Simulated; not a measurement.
# SiC/Be2C/MgB2: a contact from a semiconductor to a metal, part 2 of 2

Aim: where the metal's Fermi level sits in the semiconductor's gap in SiC/Be2C/MgB2, and what the stack passes. The semiconductor is SiC zinc blende(111), undoped, with its far face capped by hydrogen, and the metal is MgB2 AlB2(0001), with Be2C fluorite(111) between them (whole trilayers). After relaxation the nearest pair at the metal is Mg–Be at 2.72 Å, at a slant. The common net has a side of 3.097 Å, which strains the semiconductor by +0.0 %, the layer between by +1.1 % and the metal by +0.9 %, against typed lattice constants near PBE's. The first steps treat the bulk crystals alone.

PBE DFT, plane waves, PAW files (the session's first sound run).

So far. Step 4 (Relaxing the interfaces): The largest force component on a free atom ends at 0.029 eV/Å. At one or more of this run's solves the program warned of density in the dipole ramp over its bound, where dipole, forces and levels can be off. Step 5 (The contact's transmission, atomic planes in the …): The semiconductor's channels close between -1.00 and +0.45 eV.

### Step 6. The contact's transmission, atomic planes in the barrier 9, gap between the electrodes 10.47 Å

System of this step: SiC/Be2C/MgB2. The cell holds 42 atoms: 10 C, 7 Si, 6 Be, 6 Mg, 12 B and 1 H. Its edges and angles: a = 3.097 Å, b = 3.097 Å, c = 60.508 Å, α = 90.0°, β = 90.0°, γ = 120.0°. Regions: left electrode, 14 atoms (7 C and 7 Si); barrier, 9 atoms (6 Be and 3 C); right electrode, 18 atoms (6 Mg and 12 B). Vacuum lies along c.

A thicker layer between them.

input.yaml

```yaml
crystal:
  lattice:
    - [3.097, 0.0, 0.0]
    - [-1.5485, 2.6820806755, 0.0]
    - [0.0, 0.0, 60.5082978862]
  atoms:
    - { symbol: C, position: [0.66666667, 0.33333333, 0.1338659371] }
    - { symbol: Si, position: [0.0, 0.0, 0.1443125925] }
    - { symbol: C, position: [0.0, 0.0, 0.1756564439] }
    - { symbol: Si, position: [0.33333333, 0.66666667, 0.1861030992] }
    - { symbol: C, position: [0.33333333, 0.66666667, 0.2174469506] }
    - { symbol: Si, position: [0.66666667, 0.33333333, 0.227893606] }
    - { symbol: C, position: [0.66666667, 0.33333333, 0.2592374573] }
    - { symbol: Si, position: [0.0, 0.0, 0.2696841127] }
[... 30 atom lines left out ...]
    - { symbol: Mg, position: [0.0, 0.0, 0.8552779898] }
    - { symbol: B, position: [0.33333333, 0.66666667, 0.8843133877] }
    - { symbol: B, position: [0.66666667, 0.33333333, 0.8843133877] }
    - { symbol: H, position: [0.66666667, 0.33333333, 0.1156866123] }
kpoints:
  mp_grid: { grid: [12, 12, 1] }
scf:
  occupations: { method: fermi_dirac, width: 0.1 }
  max_iter: 150
hamiltonian:
  xc: pbe
efield:
  axis: 3
  dipole_correction: true
output:
  transmission:
    kmesh: [18, 18]
    e_range: [-2.5, 2.5]
    de: 0.05
    leads: [[5, 7], [32, 35]]
  dos: { projected: true, e_range: [-6, 5], de: 0.05 }
  write_potential: true
  write_density: true
  volumetric_format: npy
```

The run is started by

```sh
dft run input.yaml --threads 4 --pin off --max-ram 16384MiB --backend cpu --events-out ev --progress --plain --runs-dir out
```

The job ended after 2.4 min (4 threads of Arm Neoverse V2, shared host; peak memory 2.4 GiB).

This step gave:

```yaml
free_energy: -20949.1823 eV
fermi_energy: 6.427 eV
potential_step_in_the_lower_lead: 10.3 meV
potential_step_in_the_upper_lead: 101.2 meV
```

One spin. Table of transmission, zone mean by energy, zero at the Fermi level:

```
energy (eV)  transmission, zone mean
     -2.400                    0.188
     -2.250                    0.293
     -2.200                    0.242
     -2.000                    0.161
     -1.800                    0.126
     -1.600                   0.0107
     -1.400                   4.7e-5
     -1.200                   6.2e-5
     -1.000                        0
     -0.800                        0
     -0.600                        0
     -0.400                        0
     -0.200                        0
      0.000                        0
      0.200                        0
      0.400                   1.9e-4
      0.600                  0.00135
      0.800                  0.00399
      1.000                  0.00651
      1.200                  0.00918
      1.400                   0.0121
      1.600                   0.0173
      1.800                   0.0274
      2.000                   0.0600
      2.100                   0.0852
      2.200                   0.0765
      2.400                   0.0538
```

One spin. Open channels, zone mean against energy, zero at the Fermi level:

```
energy (eV)  lower lead  upper lead
      -2.50        1.52        1.01
      -2.35        1.35        1.05
      -2.25        1.35        1.03
      -2.10        1.17        1.02
      -1.95       0.972        1.01
      -1.80        0.75       0.966
      -1.70       0.620       0.910
      -1.55       0.472       0.873
      -1.40       0.380       0.818
      -1.30       0.324       0.836
      -1.15       0.157       0.827
      -1.00     0.00926       0.827
      -0.90           0       0.846
      -0.75           0       0.920
      -0.60           0       0.790
      -0.45           0       0.827
      -0.35           0       0.864
      -0.20           0       0.827
      -0.05           0       0.772
       0.00           0       0.790
       0.05           0       0.772
       0.20           0       0.753
       0.35           0       0.651
       0.45     0.00926       0.657
       0.60      0.0278       0.639
       0.75      0.0648       0.596
       0.90       0.120       0.596
       1.00       0.139       0.577
       1.15       0.176       0.577
       1.30       0.176       0.596
       1.40       0.213       0.596
       1.55       0.306       0.596
       1.70       0.306       0.633
       1.80       0.343       0.636
       1.95       0.361       0.698
       2.10       0.472       0.716
       2.25       0.528       0.772
       2.35       0.565       0.772
       2.50       0.602       0.827
```

Projected DOS an atom over height of the atomic layer and energy from the Fermi level. Layers: H C Si C Si C Si C Si C Si C Si C Si Be C Be Be C Be Be BeC Mg B2 Mg B2 Mg B2 Mg B2 Mg B2 Mg B2; projections on atoms miss part of the total, and the computed bands can run out at the top of the range; a column is the mean of 3 neighbouring layers, the last of those left over.

Values in states/eV, 22 rows by 12 columns, each cell a mean:
```
0.266 0.278 0.350 0.275 0.277 0.056 0.074 0.124 0.175 0.133 0.158 0.135
0.272 0.281 0.303 0.257 0.284 0.050 0.056 0.111 0.168 0.142 0.153 0.111
0.208 0.272 0.369 0.278 0.261 0.045 0.045 0.101 0.143 0.121 0.137 0.159
0.170 0.153 0.179 0.164 0.200 0.034 0.024 0.058 0.082 0.080 0.102 0.115
0.138 0.144 0.159 0.141 0.233 0.044 0.020 0.124 0.114 0.131 0.123 0.095
0.043 0.098 0.110 0.091 0.208 0.044 0.015 0.053 0.112 0.076 0.091 0.072
0.026 0.079 0.082 0.079 0.133 0.033 0.005 0.023 0.087 0.043 0.079 0.040
0.010 0.041 0.061 0.040 0.042 0.015 0.008 0.035 0.106 0.060 0.108 0.132
0.003 0.013 0.022 0.018 0.077 0.043 0.044 0.162 0.125 0.062 0.121 0.229
0.000 0.000 0.001 0.019 0.211 0.061 0.018 0.161 0.150 0.107 0.170 0.192
0.000 0.001 0.002 0.029 0.374 0.071 0.011 0.050 0.214 0.143 0.235 0.256
0.019 0.019 0.008 0.029 0.207 0.086 0.026 0.041 0.227 0.159 0.297 0.296
0.117 0.140 0.092 0.134 0.036 0.116 0.049 0.045 0.307 0.158 0.285 0.327
0.200 0.354 0.259 0.361 0.159 0.280 0.173 0.059 0.295 0.170 0.323 0.249
0.308 0.619 0.428 0.568 0.324 0.483 0.244 0.092 0.394 0.227 0.445 0.309
0.339 0.633 0.415 0.626 0.369 0.312 0.225 0.105 0.381 0.178 0.325 0.196
0.342 0.639 0.464 0.639 0.434 0.270 0.247 0.147 0.321 0.176 0.335 0.148
0.319 0.627 0.482 0.584 0.454 0.305 0.293 0.214 0.311 0.160 0.285 0.198
0.318 0.587 0.472 0.567 0.468 0.279 0.313 0.200 0.278 0.150 0.270 0.145
0.325 0.433 0.335 0.426 0.398 0.270 0.334 0.190 0.249 0.133 0.247 0.122
0.353 0.341 0.336 0.411 0.379 0.240 0.331 0.191 0.256 0.123 0.218 0.155
0.386 0.311 0.302 0.355 0.302 0.220 0.256 0.137 0.200 0.119 0.200 0.165
```
Columns: height of the atomic layer (Å) from 7.94 to 52.6 (not evenly spaced); rows upwards: energy from the Fermi level (eV) from -6 to 5.

The semiconductor's channels close between -1.00 and +0.40 eV. In the worse lead the potential repeats within 101 meV, which the program flags as too much for a lead, so the metal lead, which has this step, is on the short side. At one or more of this run's solves the program warned of density in the dipole ramp over its bound, where dipole, forces and levels can be off.

### Step 7. T(E) from the semiconductor into the metal, atomic planes in the barrier 12, gap between the electrodes 13 Å

System of this step: SiC/Be2C/MgB2. The cell holds 45 atoms: 11 C, 7 Si, 8 Be, 6 Mg, 12 B and 1 H. Its edges and angles: a = 3.097 Å, b = 3.097 Å, c = 63.039 Å, α = 90.0°, β = 90.0°, γ = 120.0°. Regions: left electrode, 14 atoms (7 C and 7 Si); barrier, 12 atoms (8 Be and 4 C); right electrode, 18 atoms (6 Mg and 12 B). Vacuum lies along c.

input.yaml

```yaml
crystal:
  lattice:
    - [3.097, 0.0, 0.0]
    - [-1.5485, 2.6820806755, 0.0]
    - [0.0, 0.0, 63.0394205618]
  atoms:
    - { symbol: C, position: [0.66666667, 0.33333333, 0.1284910288] }
    - { symbol: Si, position: [0.0, 0.0, 0.138518236] }
    - { symbol: C, position: [0.0, 0.0, 0.168603587] }
    - { symbol: Si, position: [0.33333333, 0.66666667, 0.1786307943] }
    - { symbol: C, position: [0.33333333, 0.66666667, 0.2087161453] }
    - { symbol: Si, position: [0.66666667, 0.33333333, 0.2187433526] }
    - { symbol: C, position: [0.66666667, 0.33333333, 0.2488287036] }
    - { symbol: Si, position: [0.0, 0.0, 0.2588559108] }
[... 33 atom lines left out ...]
    - { symbol: Mg, position: [0.33333333, 0.66666667, 0.861088785] }
    - { symbol: B, position: [0.66666667, 0.33333333, 0.8889583702] }
    - { symbol: B, position: [0.0, 0.0, 0.8889583702] }
    - { symbol: H, position: [0.66666667, 0.33333333, 0.1110416298] }
kpoints:
  mp_grid: { grid: [12, 12, 1] }
scf:
  occupations: { method: fermi_dirac, width: 0.1 }
  max_iter: 150
hamiltonian:
  xc: pbe
efield:
  axis: 3
  dipole_correction: true
output:
  transmission:
    kmesh: [18, 18]
    e_range: [-2.5, 2.5]
    de: 0.05
    leads: [[5, 7], [35, 38]]
  dos: { projected: true, e_range: [-6, 5], de: 0.05 }
  write_potential: true
  write_density: true
  volumetric_format: npy
```

The job ended after 2.6 min (4 threads; peak memory 2.6 GiB).

One spin. Transmission, zone mean against energy, zero at the Fermi level:

```
energy (eV)  transmission, zone mean
     -2.400                   0.0867
     -2.350                    0.104
     -2.200                   0.0822
     -2.150                    0.167
     -2.000                    0.122
     -1.950                    0.145
     -1.800                    0.100
     -1.600                   0.0387
     -1.400                   1.2e-4
     -1.200                   9.3e-6
     -1.000                        0
     -0.800                        0
     -0.600                        0
     -0.400                        0
     -0.200                        0
      0.000                        0
      0.200                        0
      0.400                   3.6e-6
      0.600                   7.1e-4
      0.800                  0.00233
      1.000                  0.00451
      1.200                  0.00827
      1.400                   0.0178
      1.600                   0.0533
      1.750                   0.0957
      1.800                   0.0903
      2.000                   0.0703
      2.200                   0.0292
      2.400                   0.0231
```

The semiconductor's channels close between -1.00 and +0.40 eV. In the worse lead the potential repeats within 101 meV, which the program flags as too much for a lead, so the metal lead, which has this step, is on the short side. At one or more of this run's solves the program warned of density in the dipole ramp over its bound, where dipole, forces and levels can be off.

### Step 8. Side by side

Times are for 4 threads of Arm Neoverse V2, shared host. The series side by side:

```
no.  gap between the electrodes (Å)  potential step in the lower lead (meV)     time  memory (GiB)
  1                            7.94                                     7.7  2.1 min           2.3
  2                           10.47                                    10.3  2.4 min           2.4
  3                              13                                    11.9  2.6 min           2.6
```

The runs together. Table of transmission, zone mean by energy, zero at the Fermi level:

```
energy (eV)     7.94    10.47       13
     -2.400    0.357    0.188   0.0867
     -2.350    0.374    0.193    0.104
     -2.250    0.357    0.293   0.0821
     -2.200    0.353    0.242   0.0822
     -2.150    0.287    0.209    0.167
     -2.000    0.191    0.161    0.122
     -1.950    0.152    0.168    0.145
     -1.800   0.0506    0.126    0.100
     -1.600  0.00887   0.0107   0.0387
     -1.400   6.6e-5   4.7e-5   1.2e-4
     -1.200   2.3e-5   6.2e-5   9.3e-6
     -1.000        0        0        0
     -0.800        0        0        0
     -0.600        0        0        0
     -0.400        0        0        0
     -0.200        0        0        0
      0.000        0        0        0
      0.200        0        0        0
      0.400        0   1.9e-4   3.6e-6
      0.600  0.00331  0.00135   7.1e-4
      0.800   0.0104  0.00399  0.00233
      1.000   0.0195  0.00651  0.00451
      1.200   0.0250  0.00918  0.00827
      1.400   0.0261   0.0121   0.0178
      1.600   0.0246   0.0173   0.0533
      1.800   0.0217   0.0274   0.0903
      2.000   0.0211   0.0600   0.0703
      2.100   0.0287   0.0852   0.0596
      2.200   0.0283   0.0765   0.0292
      2.400   0.0405   0.0538   0.0231
```

### Step 9. The same cell, other settings: scf.eigensolver.kind = "davidson"

This step: PBE DFT, plane waves, PAW files; ballistic transmission by layer matching between semi-infinite leads; changed: scf.eigensolver.kind = "davidson".

System of this step: SiC/Be2C/MgB2. The cell holds 39 atoms: 9 C, 7 Si, 4 Be, 6 Mg, 12 B and 1 H. Its edges and angles: a = 3.097 Å, b = 3.097 Å, c = 57.977 Å, α = 90.0°, β = 90.0°, γ = 120.0°. Regions: left electrode, 14 atoms (7 C and 7 Si); barrier, 6 atoms (4 Be and 2 C); right electrode, 18 atoms (6 Mg and 12 B). Vacuum lies along c.

It is meant to test whether the numerical route changes the result or only the time. Where the input is shown as a difference, that is against the step before, not the twin.

input.yaml

```yaml
crystal:
  lattice:
    - [3.097, 0.0, 0.0]
    - [-1.5485, 2.6820806755, 0.0]
    - [0.0, 0.0, 57.9771752106]
  atoms:
    - { symbol: C, position: [0.66666667, 0.33333333, 0.1397101527] }
    - { symbol: Si, position: [0.0, 0.0, 0.15061288] }
    - { symbol: C, position: [0.0, 0.0, 0.183325117] }
    - { symbol: Si, position: [0.33333333, 0.66666667, 0.1942278444] }
    - { symbol: C, position: [0.33333333, 0.66666667, 0.2269400814] }
    - { symbol: Si, position: [0.66666667, 0.33333333, 0.2378428088] }
    - { symbol: C, position: [0.66666667, 0.33333333, 0.2705550458] }
    - { symbol: Si, position: [0.0, 0.0, 0.2814577731] }
[... 27 atom lines left out ...]
    - { symbol: Mg, position: [0.66666667, 0.33333333, 0.8489598283] }
    - { symbol: B, position: [0.0, 0.0, 0.879262831] }
    - { symbol: B, position: [0.33333333, 0.66666667, 0.879262831] }
    - { symbol: H, position: [0.66666667, 0.33333333, 0.120737169] }
kpoints:
  mp_grid: { grid: [12, 12, 1] }
scf:
  occupations: { method: fermi_dirac, width: 0.1 }
  max_iter: 150
  eigensolver: { kind: davidson }
hamiltonian:
  xc: pbe
efield:
  axis: 3
  dipole_correction: true
output:
  transmission:
    kmesh: [18, 18]
    e_range: [-2.5, 2.5]
    de: 0.05
    leads: [[5, 7], [29, 32]]
  dos: { projected: true, e_range: [-6, 5], de: 0.05 }
  write_potential: true
  write_density: true
  volumetric_format: npy
```

The job ended after 2.3 min (4 threads; peak memory 2.1 GiB; 9.1 min of CPU time).

Numbers from this step:

| Quantity | Value |
| --- | --- |
| free energy | -20512.1269 eV |
| Fermi energy | 6.260 eV |
| potential step in the lower lead | 7.6 meV |
| potential step in the upper lead | 62 meV |

One spin. Table of transmission, zone mean by energy, zero at the Fermi level:

energy (eV), transmission, zone mean and a bar:
```
   -2.400      0.357 #############################
   -2.350      0.374 ##############################
   -2.200      0.353 ############################
   -2.000      0.191 ###############
   -1.800      0.051 ####
   -1.600      0.009 #
   -1.400      0.000 
   -1.200      0.000 
   -1.000      0.000 
   -0.800      0.000 
   -0.600      0.000 
   -0.400      0.000 
   -0.200      0.000 
    0.000      0.000 
    0.200      0.000 
    0.400      0.000 
    0.600      0.003 
    0.800      0.010 #
    1.000      0.020 ##
    1.200      0.025 ##
    1.400      0.026 ##
    1.600      0.025 ##
    1.800      0.022 ##
    2.000      0.021 ##
    2.200      0.028 ##
    2.400      0.040 ###
```

One spin. The open channels, zone mean by energy, zero at the Fermi level:

```
energy (eV)  lower lead  upper lead
     -2.400        1.41       0.935
     -2.200        1.32        1.03
     -2.000        1.05       0.926
     -1.800        0.75       0.966
     -1.600       0.583       0.873
     -1.400       0.435       0.781
     -1.200       0.269       0.827
     -1.000      0.0648       0.827
     -0.800           0       0.864
     -0.600           0       0.790
     -0.400           0       0.790
     -0.200           0       0.827
      0.000           0       0.790
      0.200           0       0.753
      0.400           0       0.657
      0.600      0.0278       0.639
      0.800      0.0648       0.596
      1.000       0.120       0.577
      1.200       0.176       0.577
      1.400       0.213       0.596
      1.600       0.306       0.633
      1.800       0.343       0.636
      2.000       0.398       0.716
      2.200       0.528       0.753
      2.400       0.602       0.809
```

Projected DOS an atom over height of the atomic layer and energy from the Fermi level. Layers: H C Si C Si C Si C Si C Si C Si C Si Be C Be Be BeC Mg B2 Mg B2 Mg B2 Mg B2 Mg B2 Mg B2; projections on atoms miss part of the total, and the computed bands can run out at the top of the range; a column is the mean of 2 neighbouring layers, the last of those left over.

Ten even steps from '0' (0.000 states/eV) to '9' (0.654 states/eV), each cell a mean:
```
2544444211322121
3544444201222221
2345444200112122
2222222200311111
1222222200112211
0111112300111101
0011111100100100
0000000111211111
0000000001311113
0000001300212222
0000001710323223
0000000410333334
2112110020343325
3455443041333333
5788776182444454
5887886292434333
4978787262433332
4878888253433332
5787778264333332
5565566264322231
5455556242322222
6455555253222222
```
Columns: height of the atomic layer (Å) from 7.55 to 50.1 (not evenly spaced); rows upwards: energy from the Fermi level (eV) from -6 to 5.

The mean transmission between -2.50 and +2.50 eV is 0.0493 against 0.0493 in the twin: no change within 1 %. At one or more of this run's solves the program warned of density in the dipole ramp over its bound, where dipole, forces and levels can be off.

### Step 10. Results

```json
{"valence edge of the semiconductor lead against the Fermi level, 6 planes": "-1.00 eV", "conduction edge of the semiconductor lead against the Fermi level, 6 planes": "+0.45 eV", "valence edge of the semiconductor lead against the Fermi level, 9 planes": "-1.00 eV", "conduction edge of the semiconductor lead against the Fermi level, 9 planes": "+0.40 eV", "valence edge of the semiconductor lead against the Fermi level, 12 planes": "-1.00 eV", "conduction edge of the semiconductor lead against the Fermi level, 12 planes": "+0.40 eV"}
```

In words: The metal's Fermi level lies in the gap of the semiconductor, 0.45 eV under the first conduction channel and 1.00 eV over the last valence one, as read in the lead, away from the contact; bands can bend on the way there. The edges are read from the typed mesh and energy grid, to 0.05 eV at best. Adding 6 atomic planes to the layer under the metal moves the conduction edge by -0.05 eV, about one grid step or less. The semiconductor is undoped and only a few nanometres thick, with its far face capped by hydrogen. A semilocal functional narrows gaps, and the two barriers add up to the gap, so their sum is too small. No spin-orbit coupling, phonons, disorder or image charges enter; the interfaces are ordered, one cell wide and lattice-matched by strain. Semilocal gaps are too small, which can bring a band edge of the barrier nearer to the Fermi level than it is.

[Logs are printed without paths, hosts, clocks, repeated set-up lines and the standing remarks that a program may print on its own settings, such as how far it seeks lower states.]

[Hosts, paths, dates, database ids (printed as entryN), source tags and the programs' standing remarks are cut or masked in the printed files.]
